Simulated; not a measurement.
# Ballistic channels in the plane of a five-layer Li(100) film: Sharvin formula and subband count

## Problem

The resistance of a very short, clean metal film is set by the number of electron waves that fit across its width. The bulk Sharvin formula gives this number from the cross-section alone, but a film a few atoms thick has only a few standing waves across its thickness, and a designer of thin conductors needs to know whether the bulk formula survives there. Lithium is a good test because its conduction electrons are nearly free.

The film is free-standing, flat and perfect, cut from body-centred cubic lithium, with one atom per layer in the surface cell and one valence electron per atom. The current flows in the plane.

| quantity | symbol | value | unit | origin |
| --- | --- | --- | --- | --- |
| valence electrons in the cell | Z | 5 | – | from the group of the element |
| width of the cell across the current | W | 3.51 | Å | from the cell |
| period along the current | P | 3.51 | Å | from the cell |
| thickness, layers times the bulk layer spacing | d | 8.775 | Å | from the cell |
| largest error estimate of the full conductance (mostly its k mesh) | δ_G | 2.8 | % | computed [1] |

[1] Computed: unnamed code, plane-wave DFT, PBE, PAW files; ballistic transport by layer matching (Landauer), zero bias.

Constants: G_0 = 7.7481×10⁻⁵ S.

(a) Find the number of channels per spin from the bulk Sharvin formula.

(b) Treat the film as a free-electron well with hard walls. Place the walls and find how many subbands are filled.

(c) Count the channels of these subbands, and find the ballistic resistance times width.

(d) Compare both counts with the full calculation. Which assumption of the well model could most easily upset its count?

## The bulk Fermi sphere seen from the side

The cell holds Z electrons on an area WP, so the number of electrons per area is

n_s = Z/(WP) = 5/(3.510 Å × 3.510 Å) = 0.4058 Å⁻²

Spread over the thickness d, these electrons fill a free-electron sphere of radius

k_F = (3π²n_s/d)^(1/3) = (12.02 Å⁻²/8.775 Å)^(1/3) = 1.110 Å⁻¹

Seen along the current, the sphere is a disc of area πk_F². Each transverse state takes up (2π)²/(Wd) of it, which gives the Sharvin count per spin:

M_S = Wdk_F²/4π = 30.80 Å² × (1.110 Å⁻¹)²/4π = 3.02

Divided by W, this is about 8.6 channels per nanometre and spin.

## Where to put the walls

Hard walls a distance d_w apart allow only k_z = jπ/d_w, with j = 1, 2, 3, … Each value starts a two-dimensional subband whose Fermi line is a circle of radius k_j:

k_j² = k_F′² − (jπ/d_w)²

Here k_F′ is the Fermi wavevector of the film. With both spins, a subband holds k_j²/2π electrons per area.

The waves vanish at the walls, so the walls must stand outside the edges of the positive background (the jellium edges). For a thick film the sum over j is an integral less half the term at j = 0:

n_s ≈ k_F³d_w/3π² − k_F²/4π

Neutrality at the bulk k_F requires n_s = k_F³d/3π². Each wall therefore stands 3π/8k_F outside its edge, and

d_w = d + 3π/4k_F = 8.775 Å + 3π/(4 × 1.110 Å⁻¹) = 10.90 Å

π/d_w = 0.2882 Å⁻¹

Using this thick-film rule for five layers is an approximation.

## Filling the subbands

The subbands together must hold n_s. For J filled subbands this gives

k_F′² = [2πn_s + (π/d_w)² J(J + 1)(2J + 1)/6]/J

To find J, try J = 1, 2, 3, … and stop at the first value for which k_F′ lies below the bottom of the next subband, (J + 1)π/d_w. One and two subbands fail this test. Three pass:

k_F′² = [2.550 + 0.2882² × 14]/3 Å⁻² = 1.238 Å⁻²

The fourth subband would need about 1.3 Å⁻². The three Fermi circles have these radii:

subbands of the well (from k_j² = k_F′² − (jπ/d_w)²):

| j | k_j (1/Å) |
| --- | --- |
| 1 | 1.075 |
| 2 | 0.9517 |
| 3 | 0.7003 |

## Channels and resistance

Across the width, the transverse wavevectors of a subband run from −k_j to k_j in steps of 2π/W. The subband thus carries Wk_j/π channels per spin. The radii add up to 2.727 Å⁻¹, so

M = W Σk_j/π = 3.510 Å × 2.727 Å⁻¹/π = 3.05

This is about 8.7 channels per nanometre and spin. Since G₀ already includes both spins, the resistance times width is

RW = W/(G₀M) = 3.51×10⁻⁴ µm/(7.7481×10⁻⁵ S × 3.05) = 1.49 Ω µm

It does not depend on the length of the film as long as nothing scatters.

## Comparison with the computed bands

The reference is itself computed: a plane-wave density-functional calculation with the PBE functional, followed by ballistic transport by layer matching. It counts the open channels of the film's bands, averaged over the transverse wavevector and the thermal window of 300 K.

| quantity | model | reference value | unit | model less reference |
| --- | --- | --- | --- | --- |
| channels per spin, subband count | 3.05 | 3.02 (a) | – | +0.030 (+1.0 %) |
| channels per spin, Sharvin count | 3.02 | 3.02 (a) | – | 0 (+0.0 %) |

(a) Full calculation, as in [1].

The error estimate of the full conductance is 2.8 %, so both counts agree with it. The bulk formula serves for this film even at five layers.

Within the well model, the count has little freedom once three subbands are filled. The electron number fixes Σk_j², whatever the effective mass. Equal sharing among three circles would give the largest possible Σk_j, √(3 × 2πn_s), which is only about 1 % above the sum found here.

That the two counts lie so close together depends partly on the thickness. Treating Σk_j as the neutrality sum was treated above gives, for a thick film,

Σk_j ≈ d_wk_F²/4 − k_F/2 = dk_F²/4 + (3π/16 − 1/2)k_F

The last term puts the average subband count roughly 0.1 channel above the Sharvin line, an offset that matters less and less as the film thickens. Around this average the count oscillates, because each new subband enters with a square-root rise. In the well model the present film is just short of such a rise, where the count lags behind its average, and the two small effects nearly cancel.

## The weak point: a fourth subband

The assumption most likely to upset the count is the position of the walls. With three subbands filled, the fourth opens when k_F′ reaches 4π/d_w, that is, when

2πn_s = (3 × 16 − 14)(π/d_w)² = 34(π/d_w)²

The right side is now about a tenth too large. It falls as 1/d_w², so a well about 5 % wider, or roughly 0.6 Å, would open the fourth subband, and the count would then climb steeply.

The full calculation shows that this subband is in fact just open: its bottom lies less than 0.1 eV below the Fermi level. It also shows small gaps where the periodic lattice makes subbands meet, and these gaps close channels. The well model leaves out both. The first adds channels and the second removes them, so the close agreement of the subband count is partly a cancellation. In metals whose Fermi surface is far from a sphere, the circles themselves fail, and neither count can be trusted in this way.

## The next calculation

The next step is to place a surface step or a rough stretch between two flat parts of the film and compute the transmission. Such defects scatter electrons between subbands and partly back. No incoming channel can transmit more than fully, so the conductance would fall below the value for the flat film, and RW would rise.

Run time: 9.2 min on 4 threads of Intel Xeon Platinum 8259CL at 2.50GHz (Skylake/Cascade Lake), shared host (SCF and transmission, PBE, Li, 5 atoms, k-mesh 1×12×12, cutoff 420 eV).
